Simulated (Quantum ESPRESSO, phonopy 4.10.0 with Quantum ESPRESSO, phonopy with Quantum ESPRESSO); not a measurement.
**C, 2 layers: zone-centre modes from displaced atoms**

Is this structure of C, 2 layers stable at the zone centre?

Main program and level: Quantum ESPRESSO 7.5; DFT PBEsol+D3, plane waves, GBRV ultrasoft pseudopotentials (first level).

Most raw output is cut from this account.

### Step 1. The starting structure

The cell holds 4 atoms: 4 C. Its edges and angles: a = 2.460 Å, b = 2.460 Å, c = 18.350 Å, α = 90.0°, β = 90.0°, γ = 120.0°. Vacuum lies along c.

As a file:

```
CELL_PARAMETERS angstrom
1.23000 -2.13042 0.00000
1.23000 2.13042 0.00000
0.00000 0.00000 18.35000
ATOMIC_POSITIONS crystal
C 0.00000 0.00000 0.40872
C 0.33333 0.66667 0.40872
C 0.00000 0.00000 0.59128
C 0.66667 0.33333 0.59128
```

### Step 2. Relaxing the cell, Quantum ESPRESSO PBEsol+D3

A level has its own equilibrium cell, which is sought here; levels that aren't relaxed below take the first one's cell. Plane waves with GBRV ultrasoft potentials: the basis doesn't move with the atoms and converges with the cutoff.

relax.py reads:

```python
import os
import numpy as np
from ase.io import read, write
from ase.calculators.espresso import Espresso, EspressoProfile
from ase.constraints import FixSymmetry
from ase.optimize import BFGS
from ase.filters import FrechetCellFilter

def calculator(label):
    return Espresso(profile=EspressoProfile(command='mpirun -n 4 pw.x -nk 4', pseudo_dir=os.path.abspath('pseudo')), directory=label,
                    pseudopotentials={'C': 'C.upf'}, kpts=(15, 15, 1),
                    input_data=dict(ecutwfc=61.0, ecutrho=366.0, occupations='smearing', smearing='fd', degauss=0.00735, conv_thr=1e-10,
                                    mixing_beta=0.7, electron_maxstep=200, tprnfor=True, tstress=True, vdw_corr='dft-d3', dftd3_version=3))

atoms = read('POSCAR')
atoms.set_constraint(FixSymmetry(atoms, symprec=1e-3))
atoms.calc = calculator('relax')
opt = BFGS(FrechetCellFilter(atoms, mask=[1, 1, 0, 0, 0, 1]), trajectory='relax.traj')
if not opt.run(fmax=0.002, steps=80):
    raise RuntimeError('relaxation not converged')
print('cell', atoms.cell.cellpar().round(4), 'volume per atom', round(atoms.get_volume() / len(atoms), 4))
```

POSCAR reads:

```
C 
 1.0000000000000000
     1.2300000000000000   -2.1304224933097191    0.0000000000000000
     1.2300000000000000    2.1304224933097191    0.0000000000000000
     0.0000000000000000    0.0000000000000000   18.3500000000000014
 C  
   4
Direct
 -0.0000000000000000  0.0000000000000000  0.4087193460490463
  0.3333333333333333  0.6666666666666666  0.4087193460490463
 -0.0000000000000000  0.0000000000000000  0.5912806539509536
  0.6666666666666667  0.3333333333333334  0.5912806539509536
```

Started as:

```
$ python relax.py
```

The job ended after 55 s (4 MPI ranks of Arm Neoverse V1, shared host; 3.6 min of CPU time).

Little changed from the start: no atom moved by 0.005 Å and no cell edge by 0.1 %.

Worked out from the results:

```yaml
area_per_atom: 1.309 Å²
```

The cutoff is raised for this step, since the stress converges more slowly than the forces and a low one would shrink the cell.

### Step 3. Forces on displaced atoms, Quantum ESPRESSO PBEsol+D3 (own cell)

At the zone centre all cells move alike, so single atoms of the unit cell are moved, by 0.02 Å along the few directions that symmetry leaves unlike. In this tall cell the chosen directions point almost along c, so the in-plane shifts are only some thousandths of an Å and the in-plane and shear modes carry more noise.

forces.py reads:

```python
import os
import numpy as np
from ase.io import read, write
from ase.calculators.espresso import Espresso, EspressoProfile
from glob import glob

def calculator(label):
    return Espresso(profile=EspressoProfile(command='mpirun -n 4 pw.x -nk 4', pseudo_dir=os.path.abspath('pseudo')), directory=label,
                    pseudopotentials={'C': 'C.upf'}, kpts=(15, 15, 1),
                    input_data=dict(ecutwfc=45.0, ecutrho=270.0, occupations='smearing', smearing='fd', degauss=0.00735, conv_thr=1e-10,
                                    mixing_beta=0.7, electron_maxstep=200, tprnfor=True, tstress=False, vdw_corr='dft-d3', dftd3_version=3))

forces = []
for name in sorted(glob('POSCAR-*')):
    atoms = read(name, format='vasp')
    atoms.calc = calculator(name.replace('POSCAR', 'disp'))
    forces.append(atoms.get_forces())
    print(name, 'energy', round(atoms.get_potential_energy(), 6), 'eV  largest force', round(float(abs(forces[-1]).max()), 5), 'eV/A', flush=True)
np.save('forces.npy', np.array(forces))
```

POSCAR reads:

```
C 
 1.0000000000000000
     1.2294871218092576   -2.1295341622252590    0.0000000000000000
     1.2294871218092576    2.1295341622252590    0.0000000000000000
     0.0000000000000000    0.0000000000000000   18.3499999999999979
 C  
   4
Direct
 -0.0000000000000000  0.0000000000000000  0.4087360000000000
  0.3333333333333333  0.6666666666666666  0.4087110000000000
 -0.0000000000000000  0.0000000000000000  0.5912640000000000
  0.6666666666666667  0.3333333333333334  0.5912890000000000
```

displace.py reads:

```python
import phonopy
from phonopy.interface.calculator import read_crystal_structure, write_supercells_with_displacements

cell, info = read_crystal_structure('POSCAR', interface_mode='vasp')
ph = phonopy.Phonopy(cell, supercell_matrix=[1, 1, 1], primitive_matrix='P')
ph.generate_displacements(distance=0.02)
write_supercells_with_displacements('vasp', ph.supercell, ph.supercells_with_displacements)
ph.save('phonopy_disp.yaml')
print(len(ph.supercells_with_displacements), 'displaced supercells of', len(ph.supercell), 'atoms')
```

Started as:

```
$ python displace.py
$ python forces.py
```

Wall time 58 s (4 MPI ranks); 3.8 min of CPU time.

The largest force component is 0.34 eV/Å. The forces are taken at 45 Ry, well under the cutoff of the relaxation, so they carry a larger basis error.

### Step 4. From forces to phonons, Quantum ESPRESSO PBEsol+D3 (own cell)

Forces over shifts give the constants, symmetry fills in the rest, and the drift of the forces is removed so that the acoustic modes vanish at Γ.

phonons.py reads:

```python
import numpy as np
import phonopy

ph = phonopy.load('phonopy_disp.yaml', produce_fc=False, is_nac=False)
f = np.load('forces.npy')
ph.forces = f - f.mean(axis=1, keepdims=True)
ph.produce_force_constants()
ph.symmetrize_force_constants()
ph.run_qpoints([[0, 0, 0]])
print('THz', np.round(ph.qpoints.frequencies[0], 3))
ph.set_irreps([0, 0, 0], degeneracy_tolerance=0.05)
ph.show_irreps()
```

Started as:

```
$ python phonons.py
```

Numbers from this step:

```
highest optical zone-centre mode (no LO-TO term) : 1572 cm⁻¹
lowest optical zone-centre mode                  : 27.18 cm⁻¹
```

No LO-TO term; unit eigenvectors of the mass-weighted matrix. Modes at Γ:

| mode | frequency (cm⁻¹) |
| --- | --- |
| 1 | 0.0 |
| 2 | 0.0 |
| 3 | 0.0 |
| 4 | 27.2 |
| 5 | 27.2 |
| 6 | 79.3 |
| 7 | 874.4 |
| 8 | 876.6 |
| 9 | 1570.7 |
| 10 | 1570.7 |
| 11 | 1572.2 |
| 12 | 1572.2 |

Displacements in mode 5 (27.2 cm⁻¹), the largest set to 1:
```
C1  -1.00  0.35  0.00
C2  -1.00  0.35  0.00
C3   1.00 -0.35  0.00
C4   1.00 -0.35  0.00
```

Displacements in mode 12 (1572.2 cm⁻¹), the largest set to 1:
```
C1   1.00  0.00  0.00
C2  -1.00  0.00  0.00
C3   1.00  0.00  0.00
C4  -1.00  0.00  0.00
```

The lowest optical mode at Γ lies at 27 cm⁻¹. The 3 lowest optical modes, in which whole layers slide or breathe, lie at 27 and 79 cm⁻¹.

### Step 5. The level's own cell, Quantum ESPRESSO LDA

A level has its own equilibrium cell, which is sought here; levels that aren't relaxed below take the first one's cell. Plane waves with JTH PAW potentials: the basis doesn't move with the atoms and converges with the cutoff.

The potential files change with the level, under the same file names as before.

This step: DFT LDA, scalar-relativistic, plane waves, JTH PAW pseudopotentials (Quantum ESPRESSO 7.5).

relax.py: that of step 2 with these lines changed.

```diff
@@ -11,4 +11,4 @@
                     pseudopotentials={'C': 'C.upf'}, kpts=(15, 15, 1),
-                    input_data=dict(ecutwfc=61.0, ecutrho=366.0, occupations='smearing', smearing='fd', degauss=0.00735, conv_thr=1e-10,
-                                    mixing_beta=0.7, electron_maxstep=200, tprnfor=True, tstress=True, vdw_corr='dft-d3', dftd3_version=3))
+                    input_data=dict(ecutwfc=68.0, ecutrho=340.0, occupations='smearing', smearing='fd', degauss=0.00735, conv_thr=1e-10,
+                                    mixing_beta=0.7, electron_maxstep=200, tprnfor=True, tstress=True))
```

POSCAR is that of step 3.

Started as:

```
$ python relax.py
```

Elapsed: 2 min, on 4 MPI ranks.

The steps of the relaxation:

| step | energy less that of the first step (eV) | largest force (eV/Å) | volume (Å³) |
| --- | --- | --- | --- |
| 1 | 0.0000 | 0.0062 | 96.09 |
| 2 | -0.0050 | 0.0048 | 95.78 |
| 3 | -0.0116 | 0.0075 | 94.84 |
| 4 | -0.0116 | 0.0064 | 94.85 |
| 5 | -0.0116 | 0.0057 | 94.86 |
| 6 | -0.0116 | 0.0096 | 94.87 |
| 7 | -0.0116 | 0.0146 | 94.89 |
| 8 | -0.0117 | 0.0206 | 94.90 |
| 9 | -0.0117 | 0.0192 | 94.89 |
| 10 | -0.0117 | 0.0087 | 94.84 |
| 11 | -0.0118 | 0.0043 | 94.85 |
| 12 | -0.0118 | 0.0015 | 94.85 |

| cell as run | before | after | change |
| --- | --- | --- | --- |
| a (Å) | 2.459 | 2.443 | -0.6 % |
| b (Å) | 2.459 | 2.443 | -0.6 % |

The atoms that moved most (Å, along periodic axes as changes of fractional coordinates times the final cell, across vacuum about the mean position):

| atom | dx | dy | dz | length |
| --- | --- | --- | --- | --- |
| C3 | 0.000 | 0.000 | -0.017 | 0.017 |
| C1 | 0.000 | 0.000 | 0.017 | 0.017 |
| C2 | 0.000 | 0.000 | 0.017 | 0.017 |
| C4 | 0.000 | 0.000 | -0.017 | 0.017 |

Final coordinates:

```
C
1.0
     1.22153   -2.11576    0.00000
     1.22153    2.11576    0.00000
     0.00000    0.00000   18.35000
C
4
Cartesian
  0.0000 0.0000 7.5172
  1.2215 0.7053 7.5166
  0.0000 0.0000 10.8328
  1.2215 -0.7053 10.8334
```

Numbers from this step:

| Item | Value |
| --- | --- |
| area per atom | 1.292 Å² |

The cutoff is raised for this step, since the stress converges more slowly than the forces and a low one would shrink the cell.

### Step 6. Displaced cells, Quantum ESPRESSO LDA (own cell)

In this tall cell the chosen directions point almost along c, so the in-plane shifts are only some thousandths of an Å and the in-plane and shear modes carry more noise.

forces.py: that of step 3 with these lines changed.

```diff
@@ -9,4 +9,4 @@
                     pseudopotentials={'C': 'C.upf'}, kpts=(15, 15, 1),
-                    input_data=dict(ecutwfc=45.0, ecutrho=270.0, occupations='smearing', smearing='fd', degauss=0.00735, conv_thr=1e-10,
-                                    mixing_beta=0.7, electron_maxstep=200, tprnfor=True, tstress=False, vdw_corr='dft-d3', dftd3_version=3))
+                    input_data=dict(ecutwfc=50.0, ecutrho=250.0, occupations='smearing', smearing='fd', degauss=0.00735, conv_thr=1e-10,
+                                    mixing_beta=0.7, electron_maxstep=200, tprnfor=True, tstress=False))
```

POSCAR reads:

```
C 
 1.0000000000000000
     1.2215317882621617   -2.1157551203305323    0.0000000000000000
     1.2215317882621617    2.1157551203305323    0.0000000000000000
     0.0000000000000000    0.0000000000000000   18.3499999999999979
 C  
   4
Direct
 -0.0000000000000000  0.0000000000000000  0.4096587000000000
  0.3333333333333333  0.6666666666666666  0.4096267000000000
 -0.0000000000000000  0.0000000000000000  0.5903413000000000
  0.6666666666666666  0.3333333333333333  0.5903733000000000
```

displace.py is that of step 3.

Started as:

```
$ python displace.py
$ python forces.py
```

The job ended after 2 min (4 MPI ranks).

The largest force component is 0.35 eV/Å. The forces are taken at 50 Ry, well under the cutoff of the relaxation, so they carry a larger basis error.

### Step 7. From forces to phonons, Quantum ESPRESSO LDA (own cell)

phonons.py is that of step 4.

Started as:

```
$ python phonons.py
```

Worked out from the results:

```yaml
highest_optical_zone_centre_mode_no_lo_to_term: 1595 cm⁻¹
lowest_optical_zone_centre_mode: 20.03 cm⁻¹
```

No LO-TO term; unit eigenvectors of the mass-weighted matrix. Modes at Γ:

| mode | frequency (cm⁻¹) |
| --- | --- |
| 1 | 0.0 |
| 2 | 0.0 |
| 3 | 0.0 |
| 4 | 20.0 |
| 5 | 20.0 |
| 6 | 80.4 |
| 7 | 893.6 |
| 8 | 896.1 |
| 9 | 1592.9 |
| 10 | 1592.9 |
| 11 | 1594.5 |
| 12 | 1594.5 |

The highest optical mode goes from 1572 cm⁻¹ in the first level to 1595 cm⁻¹, in a cell 1.3 % smaller, which alone would push it that way. The 3 lowest optical modes, in which whole layers slide or breathe, lie at 20 and 80 cm⁻¹.

### Step 8. Side by side: Quantum ESPRESSO PBEsol+D3 GBRV ultrasoft 45 (own cell) and Quantum ESPRESSO LDA JTH PAW 50 (own cell)

Modes are matched by rank at each shared wavevector, so modes of unlike symmetry can be paired where their order differs.

Numbers from this step:

```yaml
root_mean_square_difference: 17.73 cm⁻¹
largest_difference: 22.27 cm⁻¹
```

Mode numbers are those of the first run; the acoustic modes at Γ are left out. Frequencies side by side, by row:

| q (reciprocal lattice) | mode | Quantum ESPRESSO PBEsol+D3 GBRV ultrasoft 45 (own cell) (cm⁻¹) | Quantum ESPRESSO LDA JTH PAW 50 (own cell) (cm⁻¹) |
| --- | --- | --- | --- |
| 0 0 0 | 4 | 27.18 | 20.03 |
| 0 0 0 | 5 | 27.18 | 20.03 |
| 0 0 0 | 6 | 79.26 | 80.4 |
| 0 0 0 | 7 | 874.4 | 893.6 |
| 0 0 0 | 8 | 876.6 | 896.1 |
| 0 0 0 | 9 | 1571 | 1593 |
| 0 0 0 | 10 | 1571 | 1593 |
| 0 0 0 | 11 | 1572 | 1595 |
| 0 0 0 | 12 | 1572 | 1595 |

The largest difference on the solved modes is 22.3 cm⁻¹, 1.4 % of the first level's highest frequency, between 1572 and 1595 cm⁻¹ as paired by rank.

### Step 9. The ladder

Results and cost are set side by side.

Optical modes at the zone centre, no LO-TO term; the CPU times of displaced-cell rows hold their relaxation where they had one. Levels:

| level | volume (Å³/atom) | highest (cm⁻¹) | median (cm⁻¹) | lowest optical (cm⁻¹) | imaginary modes | CPU time (s) |
| --- | --- | --- | --- | --- | --- | --- |
| Quantum ESPRESSO PBEsol+D3 GBRV ultrasoft 45 (own cell) | 24.02 | 1572 | 876.6 | 27.2 | 0 | 443.8 |
| Quantum ESPRESSO LDA JTH PAW 50 (own cell) | 23.71 | 1594 | 896.1 | 20 | 0 | 935.2 |

The highest mode spans 1572.2 to 1594.5 cm⁻¹ over the rows, and the CPU time as listed a factor of about 2.

### Step 10. What came out

```yaml
space_group_after_relaxation: P-3m1
highest_and_lowest_optical_mode_quantum_espresso_pbesol_d3_gbrv_ultrasoft_45_own_cell: 1572 and 27 cm⁻¹
highest_and_lowest_optical_mode_quantum_espresso_lda_jth_paw_50_own_cell: 1594 and 20 cm⁻¹
highest_optical_zone_centre_mode_no_lo_to_term_first_level: 1572 cm⁻¹
```

In words: With Quantum ESPRESSO PBEsol+D3 the optical modes of C at the zone centre run from 27 to 1572 cm⁻¹, so it is stable at Γ. Each in its own relaxed cell, Quantum ESPRESSO LDA JTH PAW 50 misses Quantum ESPRESSO PBEsol+D3 GBRV ultrasoft 45 by 1.1 % of its highest frequency (root mean square). The rigid-layer modes lie at 27 and 79 cm⁻¹ with PBEsol+D3; 20 and 80 cm⁻¹ with LDA. The shear modes among them rest on in-plane shifts of a few thousandths of an Å and are less sure than the breathing modes. Where modes are paired by rank, a crossing of modes can hide larger changes than these shares show. No row of the table has an imaginary mode at the zone centre; other wavevectors were not solved. These are harmonic frequencies at zero temperature: anharmonic shifts and linewidths and thermal expansion are left out. The sheet is repeated along c with vacuum between and no cut of the Coulomb interaction. In a metal the frequencies hang on the k mesh and the smearing, most of all near Kohn anomalies. The slab follows the bulk's usual stacking. Volumes include the vacuum, so their changes are changes of area. Without a dispersion term the binding between layers is left to the functional's own error: LDA binds by chance, gradient-corrected functionals hardly bind.

[Host names and launcher messages were left out of these logs when they were recorded.]

[Logs are printed without paths, hosts, clocks, repeated set-up lines and the standing remarks that a program may print on its own settings, such as how far it seeks lower states.]

[Hosts, paths, dates, database ids (printed as entryN), source tags and the programs' standing remarks are cut or masked in the printed files.]
